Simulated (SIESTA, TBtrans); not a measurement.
## Green-function transport: 17 atomic layers of GaAs(001), As-terminated, between Au(100) leads (relaxed at zero bias, lead layers held)

Which level of theory is enough for the transmission of 17 atomic layers of GaAs(001), As-terminated, between Au(100) leads (relaxed at zero bias, lead layers held)? The current runs along the third cell vector; the first and last atoms are layers of the leads.

Method: PBE, numerical atomic orbitals (DZP), PseudoDojo norm-conserving files converted to PSML; other levels are named step by step, in the first sound run; inputs show where later runs differ, in SIESTA 5.4.2 and TBtrans 5.4.2.

**1. The starting structure**

The cell holds 43 atoms: 26 Au, 9 As and 8 Ga. Its edges and angles: a = 4.170 Å, b = 4.170 Å, c = 50.696 Å, α = 90.0°, β = 90.0°, γ = 90.0°. Regions: left electrode layer, 8 atoms (8 Au); scattering region, 27 atoms (10 Au, 9 As and 8 Ga); right electrode layer, 8 atoms (8 Au). The structure's axis is c.

**2. Relaxing the channel**

Contact distances set the coupling to the leads, so they are relaxed before any transport step; the lead layers are held so that they stay copies of the electrode cell.

Input file RELAX.fdf:

```
SystemLabel RELAX
NumberOfAtoms 43
NumberOfSpecies 3
%block ChemicalSpeciesLabel
  1 79 Au
  2 33 As
  3 31 Ga
%endblock ChemicalSpeciesLabel
LatticeConstant 1.0 Ang
%block LatticeVectors
  4.170000 0.000000 0.000000
  0.000000 4.170000 0.000000
  0.000000 0.000000 50.695867
%endblock LatticeVectors
AtomicCoordinatesFormat Ang
%block AtomicCoordinatesAndAtomicSpecies
  0.000000 0.000000 1.042500 1
  2.085000 2.085000 1.042500 1
  2.085000 0.000000 3.127500 1
  0.000000 2.085000 3.127500 1
  0.000000 0.000000 5.212500 1
  2.085000 2.085000 5.212500 1
  2.085000 0.000000 7.297500 1
  0.000000 2.085000 7.297500 1
  0.000000 0.000000 9.382500 1
  2.085000 2.085000 9.382500 1
  2.085000 0.000000 11.467500 1
  0.000000 2.085000 11.467500 1
  0.000000 0.000000 13.070521 2
  2.085000 0.000000 14.474885 3
  2.085000 2.085000 15.879249 2
  0.000000 2.085000 17.283613 3
  0.000000 0.000000 18.687977 2
  2.085000 0.000000 20.092341 3
  2.085000 2.085000 21.496705 2
  0.000000 2.085000 22.901069 3
  0.000000 0.000000 24.305434 2
  2.085000 0.000000 25.709798 3
  2.085000 2.085000 27.114162 2
  0.000000 2.085000 28.518526 3
  0.000000 0.000000 29.922890 2
  2.085000 0.000000 31.327254 3
  2.085000 2.085000 32.731618 2
  0.000000 2.085000 34.135982 3
  0.000000 0.000000 35.540347 2
  2.085000 0.000000 37.143367 1
  0.000000 2.085000 37.143367 1
  0.000000 0.000000 39.228367 1
  2.085000 2.085000 39.228367 1
  2.085000 0.000000 41.313367 1
  0.000000 2.085000 41.313367 1
  0.000000 0.000000 43.398367 1
  2.085000 2.085000 43.398367 1
  2.085000 0.000000 45.483367 1
  0.000000 2.085000 45.483367 1
  0.000000 0.000000 47.568367 1
  2.085000 2.085000 47.568367 1
  2.085000 0.000000 49.653367 1
  0.000000 2.085000 49.653367 1
%endblock AtomicCoordinatesAndAtomicSpecies
XC.Functional GGA
XC.Authors PBE
PAO.BasisSize DZP
PAO.EnergyShift 0.01 Ry
PAO.SplitNorm 0.15
Mesh.Cutoff 200 Ry
ElectronicTemperature 1200 K
Spin non-polarized
MaxSCFIterations 100
SCF.MustConverge false
SCF.DM.Tolerance 0.001
SCF.H.Tolerance 0.01 eV
SCF.Mixer.Method Pulay
SCF.Mixer.Weight 0.1
SCF.Mixer.History 8
WriteMullikenPop 1
%block kgrid.MonkhorstPack
  3 0 0 0.0
  0 3 0 0.0
  0 0 1 0.0
%endblock kgrid.MonkhorstPack
MD.TypeOfRun Broyden
MD.Steps 14
MD.MaxForceTol 0.1 eV/Ang
MD.MaxDispl 0.15 Ang
Geometry.Must.Converge false
WriteForces true
WriteMDXmol true
%block Geometry.Constraints
  atom [1 -- 8]
  atom [36 -- 43]
%endblock Geometry.Constraints
```

On the command line:

```bash
> OMP_NUM_THREADS=1 mpirun -n 4 siesta RELAX.fdf > relax.out
```

Output:

```text
[set-up: chosen lines alone; mixer, timer, moment and ruler lines and repeats of a warning are left out throughout]
                           *  WELCOME TO SIESTA  *
reinit: Reading from file RELAX.fdf
reinit: System Label: RELAX
Semicore shell(s) with  8 electrons included in the valence for Au
Semicore shell(s) with 10 electrons included in the valence for As
Semicore shell(s) with 10 electrons included in the valence for Ga
%block PAO.Basis                 # Define Basis set
# WARNING: This information might be incomplete!
Au                    5                    # Species label, number of l-shells
 n=5   0   1                         # n, l, Nzeta
   2.437
   1.000
 n=6   0   2                         # n, l, Nzeta
   6.130      4.444
   1.000      1.000
 n=5   1   1                         # n, l, Nzeta
   2.867
   1.000
 n=6   1   1                         # n, l, Nzeta
   6.130
   1.000
 n=5   2   2                         # n, l, Nzeta
   4.668      3.122
   1.000      1.000
As                    4                    # Species label, number of l-shells
 n=4   0   2                         # n, l, Nzeta
   4.878      3.442
   1.000      1.000
 n=4   1   2                         # n, l, Nzeta
   6.330      4.543
   1.000      1.000
 n=3   2   1                         # n, l, Nzeta
   2.547
   1.000
 n=4   2   1                         # n, l, Nzeta
   6.330
   1.000
Ga                    4                    # Species label, number of l-shells
 n=4   0   2                         # n, l, Nzeta
   5.761      4.135
   1.000      1.000
 n=4   1   2                         # n, l, Nzeta
   7.969      5.866
   1.000      1.000
 n=3   2   1                         # n, l, Nzeta
   3.094
   1.000
 n=4   2   1                         # n, l, Nzeta
   7.969
   1.000
%endblock PAO.Basis
siesta: System type = bulk
initatomlists: Number of atoms, orbitals, and projectors:     43   800   956
redata: Spin configuration                          = none
redata: Mesh Cutoff                                 =   200.0000 Ry
redata: Max. number of SCF Iter                     =      100
Total number of electrons:   733.000000
siesta: k-grid: Number of k-points = 5
  [ 1 -- 8 ]
  [ 36 -- 43 ]
                        Begin Broyden opt. move =      0
Attempting to read DM from file... Failed...
InitMesh: MESH = 36 x 36 x 432 = 559872
InitMesh: Mesh cutoff (required, used) =   200.000   200.689 Ry
[...]
iscf     Eharris(eV)        E_KS(eV)     FreeEng(eV)     dDmax    Ef(eV) dHmax(eV)
   scf:    1  -121685.316293  -138841.039698  -138842.505321  1.658023 -0.394849662.557681
   scf:    2  5561750.192922  1679286.411083  1679286.032235 48.132770-11.928985**********
   scf:    3   -62979.184078  -132389.039599  -132390.191180 49.008538 -0.593291572.845606
   scf:    4  -143192.651978  -145575.995765  -145576.817174 12.945697 -2.064452320.729664
   scf:    5  -147816.906553  -147316.201593  -147316.868400  0.856688 -2.092000 54.339131
   scf:    6  -147255.311077  -147333.935854  -147334.514990  0.393349 -2.014184 62.119849
   scf:    7  -147373.629756  -147385.906503  -147386.508931  0.152968 -2.012143 30.941078
   scf:    8  -147404.805507  -147410.913682  -147411.461087  0.316522 -2.100691 17.864270
   scf:    9  -147411.256300  -147414.699334  -147415.248680  0.156468 -2.127173 21.600854
   scf:   10  -147400.006098  -147412.204557  -147412.772879  0.239611 -2.201539 23.630326
   scf:   11  -147423.524971  -147418.761662  -147419.315096  0.057967 -2.274384 17.608668
   scf:   12  -147425.276384  -147422.641552  -147423.180813  0.036608 -2.322136 10.726886
[... 90 or more further cycles, with the geometry moves between them ...]
   scf:    1  -147410.127656  -147420.016628  -147420.522650  0.059065 -2.528379 17.600381
   scf:    2  1340023.501921   347862.869847   347862.292990 27.354760  1.617441**********
   scf:    3  -151213.428450  -147392.478323  -147392.959814 27.286664 -2.663820 46.000378
   scf:    4  -147427.178475  -147424.383138  -147424.889942  0.120436 -2.540999  5.733199
   scf:    5  -147424.093431  -147424.547013  -147425.051957  0.032851 -2.534522  4.605934
   scf:    6  -147424.863812  -147424.785300  -147425.292533  0.014249 -2.526524  3.175718
   scf:    7  -147424.914286  -147424.857019  -147425.364683  0.004716 -2.520848  2.294396
   scf:    8  -147424.903949  -147424.881637  -147425.389444  0.001776 -2.518275  1.976717
   scf:    9  -147424.958403  -147424.942030  -147425.450529  0.004039 -2.505061  0.308828
   scf:   10  -147424.942397  -147424.942328  -147425.451018  0.000929 -2.504969  0.265469
   scf:   11  -147424.943444  -147424.943405  -147425.452198  0.000672 -2.502803  0.023229
   scf:   12  -147424.943402  -147424.943407  -147425.452220  0.000273 -2.502612  0.009720
SCF Convergence by DM+H criterion
max |DM_out - DM_in|         :     0.0002734110
max |H_out - H_in|      (eV) :     0.0097197468
SCF cycle converged after 12 iterations
[...]
siesta: E_KS(eV) =          -147424.9434
[...]
Max    0.088662    constrained
[...]
outcoor: Relaxed atomic coordinates (Ang):
[...]
siesta: Final energy (eV):
siesta:  Band Struct. =  -22167.302138
siesta:       Kinetic =   62416.355134
siesta:       Hartree =  274707.903466
siesta:         Edftu =       0.000000
siesta:       Eso     =       0.000000
siesta:    Ext. field =       0.000000
siesta:         Exch. =  -27192.779971
siesta:         Corr. =   -1608.556819
siesta:     Bulk bias =       0.000000
siesta:   Exch.-corr. =  -28801.336790
siesta:  Ion-electron = -613909.696633
siesta:       Ion-ion =  158161.831417
siesta:       Ekinion =       0.000000
siesta: D3 dispersion =       0.000000
siesta:         Total = -147424.943407
siesta:         Fermi =      -2.502612
[...]
WARNING: BASIS_ENTHALPY and BASIS_HARRIS_ENTHALPY files are deprecated. They will be removed in future releases.
[...]
Job completed
Job completed
```

Run time: 7.2 min. Hardware: 4 MPI ranks of Arm Neoverse V2, shared host; peak memory 1.2 GiB.

The steps of the relaxation:

```tsv
step	energy less that of the first step (eV)
1	0.0000
2	-0.0876
3	-0.2782
4	-0.3081
5	-0.4017
6	-0.4122
7	-0.4206
```

The atoms that moved most (Å):

```tsv
atom	dx	dy	dz	length
Au11	0.000	0.000	-0.249	0.249
Au31	0.000	0.000	0.247	0.247
Au33	0.000	0.000	0.098	0.098
Ga14	0.000	0.000	0.094	0.094
Ga28	0.000	0.000	-0.091	0.091
As13	0.000	0.000	0.085	0.085
Au12	0.000	0.000	0.085	0.085
As29	0.000	0.000	-0.081	0.081
```

This step gave:

* free energy: -147425.4522 eV
* Fermi energy: -2.503 eV
* orbitals: 800
* largest force component on a free atom: 0.08866 eV/Å
* geometry steps: 8

The path lists 7 of the run's 8 geometries; the energy of the last one is missing from the table. From the first geometry to the last the energy changes by -0.431 eV.

**3. One principal layer of the lead**

This step: PBE, numerical atomic orbitals (DZP), PseudoDojo norm-conserving files converted to PSML; periodic bulk run (SIESTA 5.4.2).

System of this step: principal layer of the lead. The cell holds 8 atoms: 8 Au. Its edges and angles: a = 4.170 Å, b = 4.170 Å, c = 8.340 Å, α = 90.0°, β = 90.0°, γ = 90.0°. The structure's axis is c.

The half-infinite leads enter through self-energies, which come from the Hamiltonian of one bulk principal layer. This run also gives the lead's Fermi level, to which the junction is matched.

Input file ELEC.fdf:

```
SystemLabel ELEC
NumberOfAtoms 8
NumberOfSpecies 3
%block ChemicalSpeciesLabel
  1 79 Au
  2 33 As
  3 31 Ga
%endblock ChemicalSpeciesLabel
LatticeConstant 1.0 Ang
%block LatticeVectors
  4.170000 0.000000 0.000000
  0.000000 4.170000 0.000000
  0.000000 0.000000 8.340000
%endblock LatticeVectors
AtomicCoordinatesFormat Ang
%block AtomicCoordinatesAndAtomicSpecies
  0.000000 0.000000 1.042500 1
  2.085000 2.085000 1.042500 1
  2.085000 0.000000 3.127500 1
  0.000000 2.085000 3.127500 1
  0.000000 0.000000 5.212500 1
  2.085000 2.085000 5.212500 1
  2.085000 0.000000 7.297500 1
  0.000000 2.085000 7.297500 1
%endblock AtomicCoordinatesAndAtomicSpecies
XC.Functional GGA
XC.Authors PBE
PAO.BasisSize DZP
PAO.EnergyShift 0.01 Ry
PAO.SplitNorm 0.15
Mesh.Cutoff 300 Ry
ElectronicTemperature 300 K
Spin non-polarized
MaxSCFIterations 200
SCF.MustConverge true
SCF.DM.Tolerance 0.0001
SCF.H.Tolerance 0.001 eV
SCF.Mixer.Method Pulay
SCF.Mixer.Weight 0.05
SCF.Mixer.History 10
WriteMullikenPop 1
%block kgrid.MonkhorstPack
  6 0 0 0.0
  0 6 0 0.0
  0 0 12 0.0
%endblock kgrid.MonkhorstPack
Diag.ParallelOverK true
TS.HS.Save true
TS.DE.Save true
```

On the command line:

```bash
> OMP_NUM_THREADS=1 mpirun -n 4 siesta ELEC.fdf > periodic.lead.out
```

Output:

```text
[set-up: chosen lines alone; mixer, timer, moment and ruler lines and repeats of a warning are left out throughout]
                           *  WELCOME TO SIESTA  *
reinit: Reading from file ELEC.fdf
reinit: System Label: ELEC
Semicore shell(s) with  8 electrons included in the valence for Au
Semicore shell(s) with 10 electrons included in the valence for As
Semicore shell(s) with 10 electrons included in the valence for Ga
%block PAO.Basis                 # Define Basis set
# WARNING: This information might be incomplete!
Au                    5                    # Species label, number of l-shells
 n=5   0   1                         # n, l, Nzeta
   2.437
   1.000
 n=6   0   2                         # n, l, Nzeta
   6.130      4.444
   1.000      1.000
 n=5   1   1                         # n, l, Nzeta
   2.867
   1.000
 n=6   1   1                         # n, l, Nzeta
   6.130
   1.000
 n=5   2   2                         # n, l, Nzeta
   4.668      3.122
   1.000      1.000
As                    4                    # Species label, number of l-shells
 n=4   0   2                         # n, l, Nzeta
   4.878      3.442
   1.000      1.000
 n=4   1   2                         # n, l, Nzeta
   6.330      4.543
   1.000      1.000
 n=3   2   1                         # n, l, Nzeta
   2.547
   1.000
 n=4   2   1                         # n, l, Nzeta
   6.330
   1.000
Ga                    4                    # Species label, number of l-shells
 n=4   0   2                         # n, l, Nzeta
   5.761      4.135
   1.000      1.000
 n=4   1   2                         # n, l, Nzeta
   7.969      5.866
   1.000      1.000
 n=3   2   1                         # n, l, Nzeta
   3.094
   1.000
 n=4   2   1                         # n, l, Nzeta
   7.969
   1.000
%endblock PAO.Basis
siesta: System type = bulk
initatomlists: Number of atoms, orbitals, and projectors:      8   152   200
redata: Spin configuration                          = none
redata: Mesh Cutoff                                 =   300.0000 Ry
redata: Max. number of SCF Iter                     =      200
Total number of electrons:   152.000000
siesta: k-grid: Number of k-points = 240
Attempting to read DM from file... Failed...
InitMesh: MESH = 48 x 48 x 90 = 207360
InitMesh: Mesh cutoff (required, used) =   300.000   321.851 Ry
[...]
iscf     Eharris(eV)        E_KS(eV)     FreeEng(eV)     dDmax    Ef(eV) dHmax(eV)
   scf:    1   -32185.910798   -32225.055074   -32225.065596  1.796731  0.693016 11.990292
   scf:    2   -32236.641173   -32230.953244   -32230.963551  0.103014  0.419524 10.613905
   scf:    3   -32260.927681   -32251.847213   -32251.854933  0.662901 -1.443272  0.136670
   scf:    4   -32251.781225   -32251.820534   -32251.828362  0.018868 -1.514937  0.263518
   scf:    5   -32251.868657   -32251.850413   -32251.858054  0.016492 -1.559256  0.049754
   scf:    6   -32251.846700   -32251.849534   -32251.857133  0.007368 -1.545263  0.079564
   scf:    7   -32251.851424   -32251.850924   -32251.858540  0.005021 -1.556453  0.006072
   scf:    8   -32251.850931   -32251.850928   -32251.858544  0.000086 -1.556121  0.004432
   scf:    9   -32251.850934   -32251.850932   -32251.858548  0.000234 -1.555548  0.000206
mix: Pulay -- inversion failed, > SVD [rank/size] 4 / 8
   scf:   10   -32251.850932   -32251.850932   -32251.858548  0.000015 -1.555529  0.000039
SCF Convergence by DM+H criterion
max |DM_out - DM_in|         :     0.0000152629
max |H_out - H_in|      (eV) :     0.0000392254
SCF cycle converged after 10 iterations
[...]
siesta: E_KS(eV) =           -32251.8509
[...]
Max    0.027534    constrained
[...]
siesta: Final energy (eV):
siesta:  Band Struct. =   -5007.517998
siesta:       Kinetic =    9241.663714
siesta:       Hartree =    5919.499755
siesta:         Edftu =       0.000000
siesta:       Eso     =       0.000000
siesta:    Ext. field =       0.000000
siesta:         Exch. =   -5336.336540
siesta:         Corr. =    -329.981033
siesta:     Bulk bias =       0.000000
siesta:   Exch.-corr. =   -5666.317573
siesta:  Ion-electron =  -22022.383013
siesta:       Ion-ion =  -19724.313815
siesta:       Ekinion =       0.000000
siesta: D3 dispersion =       0.000000
siesta:         Total =  -32251.850932
siesta:         Fermi =      -1.555529
[...]
WARNING: BASIS_ENTHALPY and BASIS_HARRIS_ENTHALPY files are deprecated. They will be removed in future releases.
[...]
Mulliken Atomic Populations:
Atom #   charge [q] valence [e]  Species
     1    -0.000000   19.000000  Au
     2    -0.000000   19.000000  Au
     3    -0.000000   19.000000  Au
     4    -0.000000   19.000000  Au
     5     0.000000   19.000000  Au
     6     0.000000   19.000000  Au
     7     0.000000   19.000000  Au
     8     0.000000   19.000000  Au
--------------------
 Total     0.000000
[...]
Job completed
Job completed
```

The job ended after 15 s (4 MPI ranks; peak memory 0.8 GiB).

Numbers from this step:

```
free energy                                    : -32251.8585 eV
Fermi energy                                   : -1.556 eV
orbitals                                       : 152
largest coupling past the next principal layer : 0 eV
```

SIESTA lists orbital radii in bohr. The longest on the lead's atoms, 6.13 bohr, is 3.24 Å, so two such orbitals overlap up to 6.49 Å; the nearest atoms of layers two apart are 10.63 Å apart. The projectors of the pseudopotentials let the Hamiltonian reach a little farther than the overlap.

The open system couples each principal layer to its neighbours alone. The stored Hamiltonian has no element past the next layer.

(Continued in part 2 of 3.)

[Logs are printed without paths, hosts, clocks, repeated set-up lines and the standing remarks that a program may print on its own settings, such as how far it seeks lower states.]

[Hosts, paths, dates, database ids (printed as entryN), source tags and the programs' standing remarks are cut or masked in the printed files.]

[The hand estimate by Mott's formula is printed only where it lies within 25 % of the full integral.]
